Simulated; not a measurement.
**What SiSn2 (model cell, started as antifluorite) distorts into**

Aim: this structure of SiSn2 (model cell, started as antifluorite) is to be tested for unstable modes, and one is followed downhill.

Main program and level: unnamed code; DFT PBE, scalar-relativistic, plane waves, PAW.

The structure was built from a prototype and need not be the compound's stable phase.

**1. The starting structure**

It takes space group Fm-3m (No. 225, cubic). Conventional cell: a = 6.822 Å, b = 6.822 Å, c = 6.822 Å, α = 90.00°, β = 90.00°, γ = 90.00°. Nearest to Si lie 8 Sn at 2.95 Å. Sn has 4 Si at 2.95 Å nearest. Farther neighbours are not listed.

**2. Response at finite wavevector**

The cell comes from relaxations at this level that are not shown. Stability and thermal properties need the whole zone. Linear response on a 4×4×4 q mesh gives force constants as far as a supercell of that size would.

The input, input.yaml:

```yaml
crystal:
  lattice:
    - [0.0, 3.4108900824, 3.4108900824]
    - [3.4108900824, 0.0, 3.4108900824]
    - [3.4108900824, 3.4108900824, 0.0]
  atoms:
    - { symbol: Si, position: [0.0, 0.0, 0.0] }
    - { symbol: Sn, position: [0.25, 0.25, 0.25] }
    - { symbol: Sn, position: [0.75, 0.75, 0.75] }
kpoints:
  mp_grid: { grid: [12, 12, 12] }
hamiltonian:
  xc: pbe
scf:
  occupations: { method: methfessel_paxton, width: 0.2 }
output:
  eigenvalues: true
phonons:
  method: dfpt
  qmesh: [4, 4, 4]
  temperatures: { t_max: 1000, t_step: 50 }
  qpath:
    path:
      - [[0.0, 0.0, 0.0], [0.5, 0.0, 0.5], [0.625, 0.25, 0.625]]
      - [[0.375, 0.375, 0.75], [0.0, 0.0, 0.0], [0.5, 0.5, 0.5], [0.5, 0.25, 0.75], [0.5, 0.0, 0.5]]
    npoints: 10
```

Launch:

```
$ dft run input.yaml --threads 4 --pin off --max-ram 7168MiB --backend cpu --events-out ev --progress --plain --runs-dir out
```

Numbers of over 12 decimals in the logs are rounded to 6 here.

The log of the run:

```text
Warning: phonons: the dynamical matrix that this run interpolates holds no multipole term above the dipole-dipole one, and a site of this crystal is no centre of inversion, so its interpolated transverse optical and acoustic branches and sound speeds can stay off near Gamma, and the density of states and the thermodynamics with them. What a run solves at a wave vector of phonons.qpoints, Gamma apart, where the deck admits one, is free of this, and under fd what a larger phonons.supercell samples
Engine: dft, aarch64-unknown-linux-gnu
Pseudopotentials: kind: paw
Pseudopotential: Si, paw, valence charge 4, recommended cutoff 420 eV (normal), Si.paw
Pseudopotential: Sn, paw, valence charge 14, recommended cutoff 420 eV (normal), Sn.paw
Functional definition: PBE
  parameter kappa = 0.804
  parameter beta = 0.066725
  exchange = pbe_x(kappa = kappa, mu = beta*pi^2/3)
  correlation = pbe_c(beta = beta)
Crystal: 3 atoms, lattice volume = 79.366 Å³
Basis set: ecut = 420 eV, 1471 PW (Γ), exchange–correlation on 72×72×72 points (8 copies of the dense FFT grid, shifted against one another)
Bands: 20, of which v1, the nominal top of the filled ones, is band 16 counted from 1 (15 counted from 0)
Symmetry: 48 space group operations
k-points: 72 of 1728
Non-local potential: Si, projectors of the file, l = 0: 2, l = 1: 2, l = 2: 2
Non-local potential: Sn, projectors of the file, l = 0: 2, l = 1: 2, l = 2: 2, l = 3: 2
PAW form: soft (Blöchl's): semilocal exchange-correlation on the pseudo side does not see the compensation charge
PAW one-centre angular grid: Si, 110 points (default); XC on 64 Gauss nodes
PAW one-centre angular grid: Sn, 590 points (default); XC on 64 Gauss nodes
Initial density: superposition of atomic densities (neutral atoms: chi_scale 0, normalization atom), corrected by the library's trained network
Initial wavefunctions: pseudopotential atomic-orbital guess
Functional: x = pbe(κ = 0.804, μ = 0.219515), c = pbe(β = 0.066725)
SCF iter   1: F=—  HF=-12683.322483 eV  |F-HF|=—  |Δ(HF+E_count)|=         —  Δρ=1.32e-3  dr2=1.28e-3  ethr=1.77e-3  ⟨swp⟩=5.5  Hψ=6904  notcnv=0
preconditioner: auto → LDOS  [metal: Δε(μ)=0.004 eV  Ē_g=17.560 eV  σ=0.200 eV  W_gap=0.02  n_scr=14 (ndim 8)  ℏωp=23.6 eV  f_vac=0.014  D(μ)=1.33/eV (n_scr^D=8)  β→1.0]
SCF iter   2: F=—  HF=-12683.322086 eV  |F-HF|=—  |Δ(HF+E_count)|=   3.97e-4  S|Δr|=    0.00e0  Δρ=1.03e-3  dr2=5.85e-4  ethr=4.01e-6  ⟨swp⟩=2.1  Hψ=3209  notcnv=0
SCF iter   3: F=—  HF=-12683.321685 eV  |F-HF|=—  |Δ(HF+E_count)|=   4.01e-4  S|Δr|=    0.00e0  Δρ=1.20e-4  dr2=1.07e-5  ethr=1.83e-6  ⟨swp⟩=2.0  Hψ=2606  notcnv=0
SCF iter   4: F=—  HF=-12683.321697 eV  |F-HF|=—  |Δ(HF+E_count)|=   1.22e-5  S|Δr|=    0.00e0  Δρ=5.84e-5  dr2=1.83e-6  ethr=3.34e-8  ⟨swp⟩=2.0  Hψ=2618  notcnv=0
SCF iter   5: F=—  HF=-12683.321696 eV  |F-HF|=—  |Δ(HF+E_count)|=   1.02e-6  S|Δr|=    0.00e0  Δρ=3.07e-6  dr2=7.82e-9  ethr=5.70e-9  ⟨swp⟩=2.0  Hψ=2605  notcnv=0
SCF iter   6: F=—  HF=-12683.321696 eV  |F-HF|=—  |Δ(HF+E_count)|=   7.42e-9  S|Δr|=    0.00e0  Δρ=8.54e-7  dr2=5.84e-10  ethr=2.44e-11  ⟨swp⟩=2.1  Hψ=2638  notcnv=0
SCF iter   7: F=—  HF=-12683.321696 eV  |F-HF|=—  |Δ(HF+E_count)|=  1.20e-10  S|Δr|=    0.00e0  Δρ=1.73e-7  dr2=1.93e-11  ethr=1.82e-12  ⟨swp⟩=2.0  Hψ=2608  notcnv=0
SCF iter   8: F=-12683.321696 eV  HF=-12683.321696 eV  |F-HF|=1.09e-11  |Δ(HF+E_count)|=  7.28e-12  S|Δr|=    0.00e0  Δρ=1.25e-8  dr2=1.12e-13  ethr=1.00e-12  ⟨swp⟩=6.0  Hψ=6827  notcnv=0
SCF 1 converged in 8 iterations: F = -12683.321696 eV  dr2 = 1.12e-13
  greatest PAW one-centre occupation: 0.991 electrons in one spin orbital (limit 2), on the Sn atom at site 2 (counted from 0), in its partial waves of l = 2
Initial density: read from a saved state, or passed on in memory by an earlier SCF of this step, an earlier step, the calling program or the single point that the run made first
iter 1 solved again at ethr=3.85e-7 eV; its pass at ethr=3.10e-3 eV (dr2=1.23e-4 eV) is discarded
SCF iter   1: F=—  HF=-12683.321696 eV  |F-HF|=—  |Δ(HF+E_count)|=         —  Δρ=2.10e-6  dr2=3.20e-9  ethr=3.85e-7  ⟨swp⟩=3.0  Hψ=10594  notcnv=0
eigensolver tolerance schedule: the retry pair's looser diagonalisation over-reported the residual by 38575.84 of it (diagonalisation noise at an unbounded share of the residual, at the tolerance the schedule requests for it); recorded, not acted on — ethr = c·dr2/N_el stays at c = 1.0e-1
preconditioner: auto → LDOS  [metal: Δε(μ)=0.006 eV  Ē_g=17.551 eV  σ=0.200 eV  W_gap=0.02  n_scr=14 (ndim 8)  ℏωp=23.6 eV  f_vac=0.013  D(μ)=1.33/eV (n_scr^D=8)  β→1.0]
SCF iter   2: F=—  HF=-12683.321696 eV  |F-HF|=—  |Δ(HF+E_count)|=   1.22e-7  S|Δr|=    0.00e0  Δρ=2.79e-6  dr2=4.52e-9  ethr=9.99e-12  ⟨swp⟩=3.9  Hψ=3994  notcnv=0
SCF iter   3: F=—  HF=-12683.321696 eV  |F-HF|=—  |Δ(HF+E_count)|=   2.07e-9  S|Δr|=    0.00e0  Δρ=1.07e-6  dr2=1.02e-9  ethr=9.99e-12  ⟨swp⟩=2.1  Hψ=2305  notcnv=0
SCF iter   4: F=—  HF=-12683.321696 eV  |F-HF|=—  |Δ(HF+E_count)|=  1.69e-10  S|Δr|=    0.00e0  Δρ=8.32e-7  dr2=5.06e-10  ethr=3.19e-12  ⟨swp⟩=1.0  Hψ=1440  notcnv=0
SCF iter   5: F=—  HF=-12683.321696 eV  |F-HF|=—  |Δ(HF+E_count)|=  1.27e-10  S|Δr|=    0.00e0  Δρ=5.31e-7  dr2=2.05e-10  ethr=1.58e-12  ⟨swp⟩=1.1  Hψ=1444  notcnv=0
SCF iter   6: F=—  HF=-12683.321696 eV  |F-HF|=—  |Δ(HF+E_count)|=  5.28e-11  S|Δr|=    0.00e0  Δρ=3.33e-7  dr2=8.09e-11  ethr=1.00e-12  ⟨swp⟩=1.0  Hψ=1440  notcnv=0
SCF iter   7: F=-12683.321696 eV  HF=-12683.321696 eV  |F-HF|=7.28e-12  |Δ(HF+E_count)|=  2.73e-11  S|Δr|=    0.00e0  Δρ=1.05e-7  dr2=7.71e-12  ethr=1.00e-12  ⟨swp⟩=2.0  Hψ=3512  notcnv=0
SCF 2 converged in 7 iterations: F = -12683.321696 eV  dr2 = 7.71e-12
phonons: the bands overlap, so this run is a metal and interpolates without the dipole-dipole term. If the crystal is really an insulator or semiconductor, its LO-TO splitting is missing
NSCF: frozen V_eff on 72 k-points
NSCF: frozen V_eff on 163 k-points
DFPT response loops at q = (0, 0, 0) (fractional): preconditioner auto → Kerker (q_TF=auto, 2.345 Å⁻¹) (partly filled bands, converged f_vac=0.013); β = 1.00, the filter's whole step (`scf.mixing.beta` (0.50) is not read by the response loops under this deck's `scf.mixing.preconditioner`; to damp them name `kerker` or `kerker_dos`, under which they read `scf.mixing.beta`, and type it under 1.00, their step now; both keys bind the ground state too); Broyden in place of MSR1
NSCF: frozen V_eff on 1872 k-points
DFPT response loops at q = (0, 0, 0.25) (fractional): mixed as the last ones told, above
NSCF: frozen V_eff on 952 k-points
DFPT response loops at q = (0, 0, -0.5) (fractional): mixed as the last ones told, above
NSCF: frozen V_eff on 1020 k-points
DFPT response loops at q = (0, 0.25, 0.25) (fractional): mixed as the last ones told, above
NSCF: frozen V_eff on 3456 k-points
DFPT response loops at q = (0, 0.25, -0.5) (fractional): mixed as the last ones told, above
phonons.qmesh, q = [0.0000, 0.2500, -0.5000]: its response loops start from zero, take more passes and end by a threshold: the memory limit or budget leaves too little room for the subspace of the ground state's own states beside the solves, or none could be made (phonons.method)
NSCF: frozen V_eff on 1872 k-points
DFPT response loops at q = (0, 0.25, -0.25) (fractional): mixed as the last ones told, above
NSCF: frozen V_eff on 560 k-points
DFPT response loops at q = (0, -0.5, -0.5) (fractional): mixed as the last ones told, above
NSCF: frozen V_eff on 1020 k-points
DFPT response loops at q = (0.25, -0.5, -0.25) (fractional): mixed as the last ones told, above
SCF converged after 8 iterations
Stability not checked: this state was not tested for a lower state beside it, because cold or Methfessel-Paxton smearing, or corrected tetrahedra, fill the levels in a way that the test cannot read (fill_not_monotonic; see scf.lower_state_search)
Free energy (F): -12683.321696 eV
Harris-Foulkes:  -12683.321696 eV  (|F-HF|=1.09e-11)
Internal energy: -12683.322575 eV  (E = F + TS)
E sigma→0 (E₀):  -12683.321916 eV
Entropy (-TS):   0.000879 eV (0.293 meV/atom)
Fermi energy:    8.863261 eV
--- Per-component energies (eV) ---
  E_band       = -201.283964
  E_kinetic    = 409.920971
  E_local      = -2048.465717  (includes V_loc(G=0)·N_el)
  E_nonlocal   = -39.238920
  E_hartree    = 1211.513438
  E_xc         = -820.098160
  E_vxc        = -238.165277  (∫ρ·V_xc dr)
  E_paw        = -8782.229640  (= ΣΔE_a)
  E_vpaw       = -708.361908  (= ΣTr[D̂ρ^β])
  E_aug_tail   = 0.000007  (compensation charges beyond the density's cutoff)
  E_ewald      = -2614.724555
  E_smearing   = 0.000879  (= −TS)
  E_closure    = 0.000000  (closes the sum)
  Σ components = -12683.321696   (vs F -12683.321696, Δ=0.00e0)
--- Band table (eV; the first three rows and the last of 72) ---
  k-point 0: bands = [... 12 lower, 6.3502, 7.7363, 7.7363, 7.7363, 7.8516, 7.8516, 7.8516, 12.6910]
  k-point 1: bands = [... 12 lower, 5.9388, 7.3947, 7.3947, 7.5269, 8.2172, 8.2172, 8.9501, 12.3745]
  k-point 2: bands = [... 12 lower, 5.4035, 7.0666, 7.0666, 7.9692, 8.5716, 8.5716, 10.2376, 12.0324]
  k-point 71: bands = [... 12 lower, 1.3005, 4.3697, 8.1911, 8.1911, 9.6103, 10.8027, 13.3382, 14.0202]
--- Phonons (Γ-DFPT): 2 representative perturbations + reference (Σ response iterations 6) ---
  ASR residual: 8.848e-6 → 0.000e0 eV/Å²; symmetrization residual: 1.869e-6 eV/Å²
  ASR residual per site (eV/Å²): 1.45e-6 8.85e-6 8.85e-6
  Γ frequencies (cm⁻¹): 0.00 0.00 0.00 96.84 96.84 96.84 178.01 178.01 178.01
--- Phonons (arbitrary-q DFPT): 8 irreducible q on the 4×4×4 mesh ---
  q = [0.0000, 0.0000, 0.0000] (star 1, of the zone-centre solve; hermiticity 1.28e-6, symmetrization 2.64e-12): -0.00 0.00 0.00 96.84 96.84 96.84 178.01 178.01 178.01
  q = [0.0000, 0.0000, 0.2500] (star 8, 2 solved perturbations on 936 of 1728 k-point pairs; hermiticity 2.74e-6, symmetrization 8.20e-12): 21.05 21.05 58.08 74.96 89.16 89.16 167.46 167.46 170.13
  q = [0.0000, 0.0000, -0.5000] (star 4, 2 solved perturbations on 476 of 1728 k-point pairs; hermiticity 2.46e-6, symmetrization 2.16e-12): 34.21 34.21 54.27 79.76 79.76 85.31 151.91 157.90 157.90
  q = [0.0000, 0.2500, 0.2500] (star 6, 4 solved perturbations in 1608 linear systems a pass and spin channel, the states on 510 of 1728 k-point pairs; hermiticity 2.69e-6, symmetrization 1.78e-12): -10.76 -10.76 71.52 78.79 78.79 80.61 155.56 155.56 157.65
  q = [0.0000, 0.2500, -0.5000] (star 24, 4 solved perturbations in 5328 linear systems a pass and spin channel, the states on 1728 of 1728 k-point pairs; hermiticity 4.95e-6, symmetrization 1.08e-11): 18.72 33.96 48.84 66.19 69.18 88.19 155.63 163.16 168.09
  q = [0.0000, 0.2500, -0.2500] (star 12, 4 solved perturbations in 2892 linear systems a pass and spin channel, the states on 936 of 1728 k-point pairs; hermiticity 3.02e-6, symmetrization 4.52e-12): -17.64 25.54 53.91 67.98 81.60 85.68 156.31 165.44 170.78
  q = [0.0000, -0.5000, -0.5000] (star 3, 4 solved perturbations in 886 linear systems a pass and spin channel, the states on 280 of 1728 k-point pairs; hermiticity 3.34e-6, symmetrization 5.47e-13): 50.46 53.62 53.62 54.43 54.43 94.43 153.94 153.94 160.37
  q = [0.2500, -0.5000, -0.2500] (star 6, 4 solved perturbations in 1544 linear systems a pass and spin channel, the states on 510 of 1728 k-point pairs; hermiticity 3.22e-6, symmetrization 7.10e-12): 30.15 40.79 44.61 44.61 54.37 94.77 159.18 162.45 162.45
  sum rule: each row above includes the acoustic sum rule's correction from the zone centre's row sums; it moved no ω² by more than (0.14 cm⁻¹)²
  mesh force constants: q→R imaginary residual 4.70e-18; ASR residual 8.848e-6 → 0.000e0 eV/Å²; symmetrization residual 3.109e-15 eV/Å²
  interpolated dispersion: 62 rows × 9 modes
  density of states and harmonic sums: on the 16×16×16 q-mesh, interpolated from the force constants of a 4×4×4 supercell (no non-analytic term)
  largest difference from the sums on the solved wave vectors: F 9.75e-2 eV, S 1.19e-4 and C_V 2.17e-5 eV/K
  zero-point energy: 0.050551 eV/cell   skipped modes (ω ≤ 0): 31, of them read as no rigid motion or as one in doubt: 28 (1.729e-1 modes/cell left out, lowest -17.64 cm⁻¹)   left out of the sums: 1.93e-2 of the cell's modes: C_V's classical limit lies that fraction below 3 k_B per atom; for a crystal, a wire or a layer, F and S can be off by more, and a phonons.interpolated_qmesh denser along its periods is the remedy for the sampling
```

The job ended after 15 min (4 threads of Arm Neoverse V2, shared host; peak memory 5.2 GiB).

The column dr2 measures how far the density is from self-consistency, as an energy; F and HF (Harris–Foulkes) agree once it is small.

This step gave:

* volume per atom: 26.46 Å³
* gap on the k-mesh: 0 eV
* sum-rule residual before enforcement: 8.85e-6 eV/Å²
* lowest frequency on the path: -17.37 cm⁻¹
* point group: m-3m
* highest frequency on the path or at a solved wavevector: 178.0 cm⁻¹
* highest optical mode at the zone centre (no LO-TO term): 178.0 cm⁻¹
* lowest optical zone-centre mode: 96.84 cm⁻¹
* lowest mode on the q mesh (acoustic modes at Γ apart): -17.64 cm⁻¹

Frequencies (cm⁻¹) solved at each irreducible wavevector; negative means imaginary. Frequencies by wavevector, by row:

| q in reciprocal lattice units | star | mode 1 | mode 2 | mode 3 | mode 4 | mode 5 | mode 6 | mode 7 | mode 8 | mode 9 |
| --- | --- | --- | --- | --- | --- | --- | --- | --- | --- | --- |
| 0 0 0 | 1 | 0 | 0 | 0 | 96.8 | 96.8 | 96.8 | 178 | 178 | 178 |
| 0 0 0.25 | 8 | 21.1 | 21.1 | 58.1 | 75 | 89.2 | 89.2 | 167.5 | 167.5 | 170.1 |
| 0 0 -0.5 | 4 | 34.2 | 34.2 | 54.3 | 79.8 | 79.8 | 85.3 | 151.9 | 157.9 | 157.9 |
| 0 0.25 0.25 | 6 | -10.8 | -10.8 | 71.5 | 78.8 | 78.8 | 80.6 | 155.6 | 155.6 | 157.7 |
| 0 0.25 -0.5 | 24 | 18.7 | 34 | 48.8 | 66.2 | 69.2 | 88.2 | 155.6 | 163.2 | 168.1 |
| 0 0.25 -0.25 | 12 | -17.6 | 25.5 | 53.9 | 68 | 81.6 | 85.7 | 156.3 | 165.4 | 170.8 |
| 0 -0.5 -0.5 | 3 | 50.5 | 53.6 | 53.6 | 54.4 | 54.4 | 94.4 | 153.9 | 153.9 | 160.4 |
| 0.25 -0.5 -0.25 | 6 | 30.1 | 40.8 | 44.6 | 44.6 | 54.4 | 94.8 | 159.2 | 162.4 | 162.4 |

Interpolated from a 4×4×4 q mesh. Phonon branches along the path, in cm⁻¹:

| point | branch 1 | branch 2 | branch 3 | branch 4 | branch 5 | branch 6 | branch 7 | branch 8 | branch 9 |
| --- | --- | --- | --- | --- | --- | --- | --- | --- | --- |
| Γ | 0 | 0 | 0 | 97 | 97 | 97 | 178 | 178 | 178 |
| halfway | -11 | -11 | 72 | 79 | 79 | 81 | 156 | 156 | 158 |
| X | 50 | 54 | 54 | 54 | 54 | 94 | 154 | 154 | 160 |
| halfway | 45 | 51 | 52 | 52 | 57 | 93 | 157 | 159 | 160 |
| U | 31 | 44 | 47 | 47 | 64 | 93 | 162 | 162 | 164 |
| jump to K | 31 | 44 | 47 | 47 | 64 | 93 | 162 | 162 | 164 |
| halfway | -12 | 25 | 68 | 70 | 78 | 89 | 161 | 165 | 170 |
| Γ | 0 | 0 | 0 | 97 | 97 | 97 | 178 | 178 | 178 |
| halfway | 21 | 21 | 58 | 75 | 89 | 89 | 168 | 168 | 170 |
| L | 34 | 34 | 54 | 80 | 80 | 85 | 152 | 158 | 158 |
| halfway | 21 | 31 | 46 | 64 | 71 | 91 | 158 | 165 | 166 |
| W | 30 | 41 | 45 | 45 | 54 | 95 | 159 | 162 | 162 |
| halfway | 45 | 45 | 50 | 50 | 55 | 93 | 158 | 159 | 162 |
| X | 50 | 54 | 54 | 54 | 54 | 94 | 154 | 154 | 160 |

The phonon branches as a text plot (rows in cm⁻¹):

```
    174 |****                **** ***********
    166 |   ***         ************       ****     **********
    158 |    *************  *****              ******************
    150 |       **                               **
    141 |
    133 |
    125 |
    117 |
    109 |
    101 |**                          ***
     93 | ***     ***********   ******  *****        ************
     84 |    *** *           *** ***      ** ********
     76 |      **           ******          * ** *****
     68 |      * ***       * ** *            *       ****
     60 |    **  ****  **** *  * *          ****      ** *
     52 |   *       *****  * **   **       *    ******  * *******
     44 |           *  ******             *           *********
     36 |  *      **     * *        *           ******      *
     27 |                 * ******       *    **   ** ******
     19 | *      *         *      ****    ****       ***
     11 |                         ****  **
      3 |****                        ****
     -5 |    ** *                *
    -13 |      *            *****
         Γ           X  U|K            Γ         L        W     X
```

Symmetry leaves 8 wavevectors to solve. The lowest mode among them, the acoustic zeros apart, lies at q = (0, 0.25, -0.25) and is imaginary, 17.6i cm⁻¹, so the energy falls along it.

**3. The mode frozen in, largest atomic shift 0 Å**

The mode followed lies at q = (0, 0.25, 0.25) with frequency 10.8i cm⁻¹ and is 2-fold degenerate, one of the unstable modes though not the softest. At small amplitude the distorted cell has space group no. 92 by a symmetry search on the positions. The undistorted cell that holds it gives the zero of energy on the same k mesh.

System of this step: SiSn2 (model cell, started as antifluorite). Symmetry: Fm-3m, No. 225, cubic system. Conventional cell: a = 6.822 Å, b = 6.822 Å, c = 6.822 Å, α = 90.00°, β = 90.00°, γ = 90.00°. Nearest to Si lie 8 Sn at 2.95 Å. Nearest to Sn lie 4 Si at 2.95 Å. Farther neighbours are not listed.

The input, input.yaml:

```yaml
crystal:
  lattice:
    - [0.0, -3.4108900824, -3.4108900824]
    - [0.0, 3.4108900824, -3.4108900824]
    - [13.6435603297, 0.0, 0.0]
  atoms:
    - { symbol: Si, position: [0.5, 0.5, 0.25] }
    - { symbol: Si, position: [0.5, 0.5, 0.75] }
    - { symbol: Si, position: [0.0, 0.0, 0.0] }
    - { symbol: Si, position: [0.0, 0.0, 0.5] }
    - { symbol: Sn, position: [0.0, 0.5, 0.875] }
    - { symbol: Sn, position: [0.0, 0.5, 0.375] }
    - { symbol: Sn, position: [0.5, 0.0, 0.625] }
    - { symbol: Sn, position: [0.5, 0.0, 0.125] }
    - { symbol: Sn, position: [0.0, 0.5, 0.125] }
    - { symbol: Sn, position: [0.0, 0.5, 0.625] }
    - { symbol: Sn, position: [0.5, 0.0, 0.875] }
    - { symbol: Sn, position: [0.5, 0.0, 0.375] }
kpoints:
  mp_grid: { grid: [8, 8, 4] }
hamiltonian:
  xc: pbe
scf:
  occupations: { method: methfessel_paxton, width: 0.2 }
output:
  forces: true
  stress: true
  eigenvalues: true
```

The log of the run:

```text
[...]
Crystal: 12 atoms, lattice volume = 317.463 Å³
Basis set: ecut = 420 eV, 6089 PW (Γ), exchange–correlation on 72×72×192 points (8 copies of the dense FFT grid, shifted against one another)
Bands: 77, of which v1, the nominal top of the filled ones, is band 64 counted from 1 (63 counted from 0)
Symmetry: 64 space group operations
[...]
k-points: 45 of 256
[...]
k-point 0: bands = [... 60 lower, 7.7383, 7.7383, 7.8489, 7.8489, 7.8513, 8.6705, 8.6705, 10.4566, ... 9 higher]
  k-point 1: bands = [... 60 lower, 7.7118, 8.0776, 8.1280, 8.2603, 8.4450, 8.4450, 8.8951, 9.7813, ... 9 higher]
  k-point 2: bands = [... 60 lower, 7.9214, 7.9214, 8.6164, 8.6164, 8.8840, 8.8840, 9.1099, 9.1099, ... 9 higher]
  k-point 44: bands = [... 60 lower, 8.3981, 8.3981, 8.3981, 8.3981, 10.5777, 10.5777, 10.5777, 10.5777, ... 9 higher]
[key lines of the parts left out:]
SCF converged after 6 iterations
Free energy (F): -50733.296688 eV
Fermi energy:    8.897696 eV
P = ⅓ Tr σ = -0.0637 GPa (-0.637 kbar)
```

It took 12 s on 4 threads; peak memory 1.3 GiB; 46 s of CPU time.

This step gave:

- pressure: -0.06375 GPa
- energy from the undistorted cell: 0 meV/atom

The run ends at a pressure of -0.06 GPa.

(Part 1 of 2 ends here.)

[Logs are printed without paths, hosts, clocks, repeated set-up lines and the standing remarks that a program may print on its own settings, such as how far it seeks lower states.]

[Hosts, paths, dates, database ids (printed as entryN), source tags and the programs' standing remarks are cut or masked in the printed files.]
